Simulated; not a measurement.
**S on Ta(110): change of the work function**

Wanted: Δφ(θ) for S/Ta(110), starting from the hollow site.

Program: an electronic-structure code. Level of theory: plane-wave DFT, PBE, built-in PAW. Results are calculated unless marked as measured.

Report form: the programs' logs are mostly left out.

**1. The starting structure**

The cell holds 4 atoms: 4 Ta. Its edges and angles: a = 2.867 Å, b = 2.867 Å, c = 25.022 Å, α = 90.0°, β = 90.0°, γ = 70.5°. Vacuum lies along c.

**2. The clean slab**

The bare slab comes first, as the zero from which every change is counted. The two lowest layers are held at bulk places and the upper ones relax. The dipole correction removes the false field that a one-sided slab makes across the periodic vacuum, so each face gets a flat vacuum level of its own.

input.yaml reads:

```yaml
crystal:
  lattice:
    - [2.3405234457, -1.655, 0.0]
    - [2.3405234457, 1.655, 0.0]
    - [0.0, 0.0, 25.0215703372]
  atoms:
    - { symbol: Ta, position: [0.0, 0.0, 0.3596896549] }
    - { symbol: Ta, position: [0.5, 0.5, 0.453229885] }
    - { symbol: Ta, position: [0.0, 0.0, 0.546770115] }
    - { symbol: Ta, position: [0.5, 0.5, 0.6403103451] }
kpoints:
  mp_grid: { grid: [12, 12, 1] }
hamiltonian:
  xc: pbe
scf:
  occupations: { method: fermi_dirac, width: 0.1 }
  convergence: { dr2_threshold: 1.0e-08 }
efield:
  axis: 3
  dipole_correction: true
  ramp_position: 0.97
  ramp_width: 0.06
relax:
  f_tol: 0.02
  max_steps: 60
  constraints: [{ sites: [0, 1] }]
output:
  write_potential: true
  write_density: true
  volumetric_format: npy
```

On the command line:

```
$ dft run input.yaml --threads 4 --pin off --max-ram 6144MiB --backend cpu --events-out ev --progress --plain --runs-dir out
```

It took 21 s on 4 threads of Arm Neoverse V1, shared host; peak memory 0.57 GiB; 82 s of CPU time.

Step by step:

```tsv
step	energy less that of the first step (eV)	largest force component (eV/Å)
1	0.0000	0.4148
2	0.0216	0.7793
3	-0.0194	0.0178
```

Relaxation step 2 was tried and not accepted.

Forces are held to the 4 operations that the run works with; a distortion that breaks them can't arise in this run.

The atoms that moved most (Å):

```tsv
atom	dx	dy	dz	length
Ta4	0.000	0.000	-0.089	0.089
```

This step gave:

```
energy at zero smearing        : -39726.6887 eV
work function, upper face      : 4.767 eV
work function, lower face      : 4.818 eV
dipole along the normal        : 0.002172 e·Å
step between the vacuum levels : -0.05074 eV
```

Running mean over 2.341 Å of the planar mean; the ramp of the sawtooth is left out. Electron's electrostatic potential energy less the Fermi level against z:

```tsv
z (Å)	electron's electrostatic potential energy less the Fermi level (eV)
4	4.82
5	4.80
6	4.62
7	2.96
8	-5.19
9	-10.1
10	-10.0
11	-9.98
12	-9.96
13	-9.96
14	-10.3
15	-10.9
16	-10.1
17	-4.55
18	3.18
19	4.60
20	4.75
21	4.77
```

The relaxation took 3 steps and lowered the energy by 0.019 eV; the largest force on the free atoms ends at 0.018 eV/Å.

The work function of the upper face is 4.77 eV.

**3. Adsorbate added, k-mesh 6×6×1, coverage 0.25 ML**

System of this step: Ta16S (S/Ta(110)). The cell holds 17 atoms: 16 Ta and 1 S. Cell: a = 5.733 Å, b = 5.733 Å, c = 27.276 Å, α = 90.0°, β = 90.0°, γ = 70.5°. Vacuum lies along c.

The clean slab as it ended is repeated in the plane and the adsorbate is set on one face; the cell's size fixes the coverage, and the k-mesh shrinks with it to keep the sampling density about even. Adsorbate and upper layers relax, since the dipole depends on the height.

input.yaml reads:

```yaml
crystal:
  lattice:
    - [4.6810468914, -3.31, 0.0]
    - [4.6810468914, 3.31, 0.0]
    - [0.0, 0.0, 27.2758732418]
  atoms:
    - { symbol: Ta, position: [0.0, 0.0, 0.3299619382] }
    - { symbol: Ta, position: [0.25, 0.25, 0.4157712329] }
    - { symbol: Ta, position: [0.0, 0.0, 0.501668452] }
    - { symbol: Ta, position: [0.25, 0.25, 0.5841351781] }
    - { symbol: Ta, position: [0.0, 0.5, 0.3299619382] }
    - { symbol: Ta, position: [0.25, 0.75, 0.4157712329] }
    - { symbol: Ta, position: [0.0, 0.5, 0.501668452] }
    - { symbol: Ta, position: [0.25, 0.75, 0.5841351781] }
    - { symbol: Ta, position: [0.5, 0.0, 0.3299619382] }
    - { symbol: Ta, position: [0.75, 0.25, 0.4157712329] }
    - { symbol: Ta, position: [0.5, 0.0, 0.501668452] }
    - { symbol: Ta, position: [0.75, 0.25, 0.5841351781] }
    - { symbol: Ta, position: [0.5, 0.5, 0.3299619382] }
    - { symbol: Ta, position: [0.75, 0.75, 0.4157712329] }
    - { symbol: Ta, position: [0.5, 0.5, 0.501668452] }
    - { symbol: Ta, position: [0.75, 0.75, 0.5841351781] }
    - { symbol: S, position: [0.42, 0.42, 0.6700380618] }
kpoints:
  mp_grid: { grid: [6, 6, 1] }
hamiltonian:
  xc: pbe
scf:
  occupations: { method: fermi_dirac, width: 0.1 }
  convergence: { dr2_threshold: 1.0e-08 }
efield:
  axis: 3
  dipole_correction: true
  ramp_position: 0.97
  ramp_width: 0.06
relax:
  f_tol: 0.02
  max_steps: 60
  constraints: [{ sites: [0, 1, 4, 5, 8, 9, 12, 13] }]
output:
  dos: { projected: true, e_range: [-8, 4] }
  write_potential: true
  write_density: true
  volumetric_format: npy
  elf: true
```

Elapsed: 6.8 min, on 4 threads; peak memory 3 GiB.

Relaxation path:

```tsv
step	energy less that of the first step (eV)	largest force component (eV/Å)
1	0.0000	3.7132
2	-0.9398	2.7978
3	-1.4319	0.9569
4	-1.5872	0.4929
5	-1.6598	0.3439
6	-1.7032	0.1819
7	-1.7163	0.0481
8	-1.7173	0.0140
```

The run keeps the 2 symmetry operations that it works with, so distortions that break them were not tested.

The atoms that moved most (Å):

```tsv
atom	dx	dy	dz	length
S17	0.736	0.000	-0.633	0.971
Ta8	-0.005	0.126	0.045	0.134
Ta12	-0.005	-0.126	0.045	0.134
Ta16	-0.071	0.000	0.034	0.079
Ta4	0.059	0.000	0.034	0.068
Ta3	-0.002	0.000	-0.050	0.050
Ta15	-0.003	0.000	0.025	0.025
Ta11	-0.003	-0.001	0.006	0.006
```

The relaxed structure:

```
Ta S
1.0
     4.68105   -3.31000    0.00000
     4.68105    3.31000    0.00000
     0.00000    0.00000   27.27587
Ta S
16 1
Direct
  0.00000 0.00000 0.32996
  0.25000 0.25000 0.41577
  0.99977 0.99977 0.49982
  0.25625 0.25625 0.58540
  0.00000 0.50000 0.32996
  0.25000 0.75000 0.41577
  0.99962 0.49980 0.50188
  0.23042 0.76843 0.58577
  0.50000 0.00000 0.32996
  0.75000 0.25000 0.41577
  0.49980 0.99962 0.50188
  0.76843 0.23042 0.58577
  0.50000 0.50000 0.32996
  0.75000 0.75000 0.41577
  0.49964 0.49964 0.50257
  0.74240 0.74240 0.58540
  0.49859 0.49859 0.64683
```

This step gave:

* energy at zero smearing: -159812.2968 eV
* work function, upper face: 4.919 eV
* work function, lower face: 4.797 eV
* dipole along the normal: -0.02083 e·Å
* step between the vacuum levels: 0.1216 eV

Running mean over 2.341 Å of the planar mean; the ramp of the sawtooth is left out. Table of electron's electrostatic potential energy less the Fermi level by z:

```tsv
z (Å)	electron's electrostatic potential energy less the Fermi level (eV)
3.5	4.80
4.0	4.80
4.5	4.79
5.0	4.78
5.5	4.74
6.0	4.60
6.5	4.19
7.0	2.95
7.5	-0.251
8.0	-5.19
8.5	-8.90
9.0	-10.1
9.5	-10.1
10.0	-10.0
10.5	-10.0
11.0	-9.98
11.5	-9.98
12.0	-9.97
12.5	-9.96
13.0	-9.95
13.5	-9.96
14.0	-10.1
14.5	-10.4
15.0	-10.5
15.5	-10.4
16.0	-10.4
16.5	-9.69
17.0	-6.48
17.5	-1.83
18.0	1.27
18.5	2.86
19.0	3.95
19.5	4.65
20.0	4.86
20.5	4.91
21.0	4.92
21.5	4.92
22.0	4.92
22.5	4.92
23.0	4.92
23.5	4.92
24.0	4.92
```

The density of states has structure finer than the step of the table below, so its rows give means over 0.5 eV, whole bins alone (the curve runs from -8 to 1.98 eV). Peaks (eV: height): -1.41: 42.7, -1.11: 34.5, -1.05: 36.4, -0.78: 26.8, -0.24: 29.5, -0.06: 28.8, 0.33: 23.9.

Density of states against energy, zero at the Fermi level; means over each step:

```tsv
energy (eV)	density of states (states/eV a cell)
-7.5	0.191
-7.0	0.929
-6.5	1.02
-6.0	2.27
-5.5	2.51
-5.0	4.29
-4.5	9.14
-4.0	10.9
-3.5	11.0
-3.0	16.7
-2.5	12.5
-2.0	9.88
-1.5	22.6
-1.0	25.2
-0.5	25.4
0.0	22.8
0.5	11.5
1.0	11.0
1.5	9.86
```

Projected DOS per atom over height of the atomic layer and energy from the Fermi level. Layers: Ta4 Ta4 Ta4 Ta4 S from below.

Ten even steps from '0' (0.00 states/eV) to '9' (2.45 states/eV), each cell a mean:
```
31120
21120
31120
42220
64460
85561
76661
67650
21222
22222
34433
33322
23214
12229
11128
00012
00000
00000
00000
00000
00000
00000
```
Columns: height of the atomic layer (Å) from 9 to 17.6 (not evenly spaced); rows upwards: energy from the Fermi level (eV) from -7.96 to 1.95.

ELF in the ca plane at fractional y = 0.499, with atoms of Ta and S within 0.2 Å of it. It is the smooth field of the valence electrons, not physical close to the nuclei.

Ten even steps from '0' (0.00) to '9' (0.92), each cell a mean:
```
45634544442475573354445431000000000000000000
76424533443257642343334321000000000000000000
33235433345322223443333321100000000000000000
33455433345533335543333455432100000000000000
33235433345323323543235788875310000000000000
76424533443256642343247888997521000000000000
45633543442375573343358635998631000000000000
23743544442473373244358513999741000000000000
67634543443366762343248767998631000000000000
54334433344234432443236889986420000000000000
33345433345432234543234677653210000000000000
33345433345432234543333333221000000000000000
54324433344234422443333321000000000000000000
77634543443367762344344421000000000000000000
23743544442472373355445431000000000000000000
```
Columns run along c (16.0 Å, from fractional 0.32 to 0.91 of the cell), rows up along a (5.7 Å). Atoms in or near the plane, at fractional coordinates: Ta at (0.33, 0.00), Ta at (0.50, 0.00), Ta at (0.33, 0.50), Ta at (0.50, 0.50), S at (0.65, 0.50).

Valence density in the ca plane at fractional y = 0.499, with atoms of Ta and S within 0.2 Å of it. It is the smooth field of the valence electrons, not physical close to the nuclei.

Ten steps, logarithmic in the rise over the least value, from '0' (0.0 e/Å³) to '9' (4.3 e/Å³), each cell a mean:
```
99964443444699996444332210000000000000000000
88754444444578874444433211000000000000000000
55444444444455544444443221100000000000000000
44443444444444444444443332210000000000000000
55544444444455544444444554421000000000000000
88754444444578875443445666542000000000000000
99964443344699996433346666653100000000000000
99964443344799996433346656753100000000000000
99854444444689985433346666642100000000000000
77644444444467764444445566531000000000000000
44444444444444444444444443310000000000000000
44444444444444444444443322100000000000000000
77644444444467754444443211000000000000000000
99854444444689985444433210000000000000000000
99964443344799996444332210000000000000000000
```
Columns run along c (16.0 Å, from fractional 0.32 to 0.91 of the cell), rows up along a (5.7 Å). Atoms in or near the plane, at fractional coordinates: Ta at (0.33, 0.00), Ta at (0.50, 0.00), Ta at (0.33, 0.50), Ta at (0.50, 0.50), S at (0.65, 0.50).

Electrostatic potential energy in the ca plane at fractional y = 0.499, with atoms of Ta and S within 0.2 Å of it. With pseudopotentials it is smooth inside the atoms' cores, unlike the true potential.

Ten even steps from '0' (-56 eV) to '9' (9 eV), each cell a mean:
```
00268999998620026899999999999999999999999999
33589999999753358999899999999999999999999999
77899988999987789998889999999999999999999999
88999988899998899998889999999999999999999999
77899988999987789998889888999999999999999999
33579999999753358999998655799999999999999999
00268999998620026899997333489999999999999999
00268999998510016899996344489999999999999999
11479999998631147899997433689999999999999999
55789998999865578999898877899999999999999999
88899988899988889998889999999999999999999999
88899988899988889998889999999999999999999999
55789998999865578998899999999999999999999999
11479999998631147899999999999999999999999999
00268999998510026899999999999999999999999999
```
Columns run along c (16.0 Å, from fractional 0.32 to 0.91 of the cell; values clipped at the 3rd and 97th percentile), rows up along a (5.7 Å). Atoms in or near the plane, at fractional coordinates: Ta at (0.33, 0.00), Ta at (0.50, 0.00), Ta at (0.33, 0.50), Ta at (0.50, 0.50), S at (0.65, 0.50).

The relaxation took 8 steps and lowered the energy by 1.7 eV; the largest force on the free atoms ends at 0.014 eV/Å.

By hand: a sheet of dipoles makes a step −p/(ε₀A) in the electron's potential. With e/ε₀ = 180.95 V·Å, p = -0.02083 e·Å and A = 30.99 Å², that is −180.95 × (-0.02083) / 30.99 = +0.122 eV, and the two vacuum levels of the run differ by +0.122 eV.

The covered face has 4.92 eV, +0.15 eV against the clean one; the bare back face has moved by -0.02 eV, a measure of how thin the slab is.

**4. The covered slab, k-mesh 12×12×1, coverage 1 ML**

System of this step: Ta4S (S/Ta(110)). The cell holds 5 atoms: 4 Ta and 1 S. Its edges and angles: a = 2.867 Å, b = 2.867 Å, c = 27.276 Å, α = 90.0°, β = 90.0°, γ = 70.5°. Vacuum lies along c.

Another coverage, to see how the dipoles act on each other as their distance changes.

input.yaml, the sections that differ from step 3:

```yaml
crystal:
  lattice:
    - [2.3405234457, -1.655, 0.0]
    - [2.3405234457, 1.655, 0.0]
    - [0.0, 0.0, 27.2758732418]
  atoms:
    - { symbol: Ta, position: [0.0, 0.0, 0.3299619382] }
    - { symbol: Ta, position: [0.5, 0.5, 0.4157712329] }
    - { symbol: Ta, position: [0.0, 0.0, 0.501668452] }
    - { symbol: Ta, position: [0.5, 0.5, 0.5841351781] }
    - { symbol: S, position: [0.84, 0.84, 0.6700380618] }
kpoints:
  mp_grid: { grid: [12, 12, 1] }
relax:
  f_tol: 0.02
  max_steps: 60
  constraints: [{ sites: [0, 1] }]
output:
  write_potential: true
  write_density: true
  volumetric_format: npy
# hamiltonian, scf, efield: as in step 3
```

The job ended after 46 s (4 threads; peak memory 0.62 GiB).

Step by step:

```tsv
step	energy less that of the first step (eV)	largest force component (eV/Å)
1	0.0000	2.7220
2	-0.7974	1.4956
3	-0.9479	0.9091
4	-0.9912	0.2359
5	-1.0019	0.0347
6	-1.0022	0.0067
```

The run keeps the 2 symmetry operations that it works with, so distortions that break them were not tested.

The atoms that moved most (Å):

```tsv
atom	dx	dy	dz	length
S5	0.020	0.000	-0.507	0.508
Ta4	-0.124	0.000	0.090	0.153
Ta3	-0.027	0.000	-0.018	0.033
```

Final coordinates:

```xyz
5
Lattice="2.3405 -1.6550 0.0000 2.3405 1.6550 0.0000 0.0000 0.0000 27.2759" Properties=species:S:1:pos:R:3
Ta    0.0000    0.0000    9.0000
Ta    2.3405    0.0000   11.3405
Ta   -0.0273    0.0000   13.6656
Ta    2.2170    0.0000   16.0224
S     3.9517    0.0000   17.7685
```

This step gave:

| Property | Result |
| --- | --- |
| energy at zero smearing | -40630.7335 eV |
| work function, upper face | 5.402 eV |
| work function, lower face | 4.789 eV |
| dipole along the normal | -0.02622 e·Å |
| step between the vacuum levels | 0.6123 eV |

Running mean over 2.341 Å of the planar mean; the ramp of the sawtooth is left out. Table of electron's electrostatic potential energy less the Fermi level by z:

```tsv
z (Å)	electron's electrostatic potential energy less the Fermi level (eV)
3.5	4.79
4.0	4.79
4.5	4.78
5.0	4.77
5.5	4.73
6.0	4.60
6.5	4.19
7.0	2.95
7.5	-0.253
8.0	-5.19
8.5	-8.90
9.0	-10.1
9.5	-10.2
10.0	-10.1
10.5	-10.0
11.0	-10.0
11.5	-10.0
12.0	-10.1
12.5	-10.1
13.0	-10.1
13.5	-9.99
14.0	-9.94
14.5	-9.89
15.0	-9.95
15.5	-10.2
16.0	-10.8
16.5	-11.9
17.0	-11.0
17.5	-7.43
18.0	-4.20
18.5	-1.75
19.0	1.35
19.5	4.07
20.0	5.13
20.5	5.35
21.0	5.39
21.5	5.40
22.0	5.40
22.5	5.40
23.0	5.40
23.5	5.40
24.0	5.40
```

The relaxation took 6 steps and lowered the energy by 1.0 eV; the largest force on the free atoms ends at 0.0067 eV/Å.

The covered face has 5.40 eV, +0.63 eV against the clean one; the bare back face has moved by -0.03 eV, a measure of how thin the slab is.

**5. Work function against coverage**

This step: plane-wave DFT, PBE, built-in PAW; work function against coverage.

The runs are now put side by side.

Numbers from this step:

```yaml
work_function_of_the_clean_face: 4.767 eV
largest_change_of_the_work_function: 0.6349 eV
```

The work function of the covered face by coverage:

```tsv
coverage (adsorbates/nm²)	work function of the covered face (eV)
0.00	4.77
3.23	4.92
12.91	5.40
```

The dipole per adsorbate comes from the change of the cell's dipole. Coverage, by row:

```tsv
coverage (1/nm²)	coverage (ML)	work function (eV)	change (eV)	dipole per adsorbate, positive end outwards (debye)	mean height of the added atoms over the highest substrate atom (Å)
3.227	0.25	4.919	0.1517	-0.142	1.666
12.91	1	5.402	0.6349	-0.136	1.746
```

**6. Outcome**

| Quantity | Value |
| --- | --- |
| work function of the clean face | 4.77 eV |
| work function at 0.25 ML | 4.92 eV |
| work function at 1 ML | 5.40 eV |
| dipole per adsorbate at 0.25 ML, positive end outwards | -0.14 D |

What this shows: S raises the work function of Ta(110) at the lowest coverage, by 0.15 eV: the adsorbate layer has its negative end outwards. At the highest coverage the adsorbates are pressed to about 2.9 Å, closer than unbonded atoms of this kind usually come, so a real layer may not reach it. The slab has 4 layers, at the tabulated experimental lattice constant, one starting site was run, and quantum-size effects of a slab this thin can reach one or two tenths of an eV.

[Logs are printed without paths, hosts, clocks, repeated set-up lines and the standing remarks that a program may print on its own settings, such as how far it seeks lower states.]

[Hosts, paths, dates, database ids (printed as entryN), source tags and the programs' standing remarks are cut or masked in the printed files.]

[Maps of the electrostatic potential energy from the program leave out the sawtooth potential of an applied field or a dipole correction, so their vacuum need not be flat; planar profiles and work functions include it.]

[The density of states shown here was stored with 400 of the rows of the run's finer table, so its peaks can read low, often by over a quarter, or be missed, and its means over a window can be off by a tenth or more.]
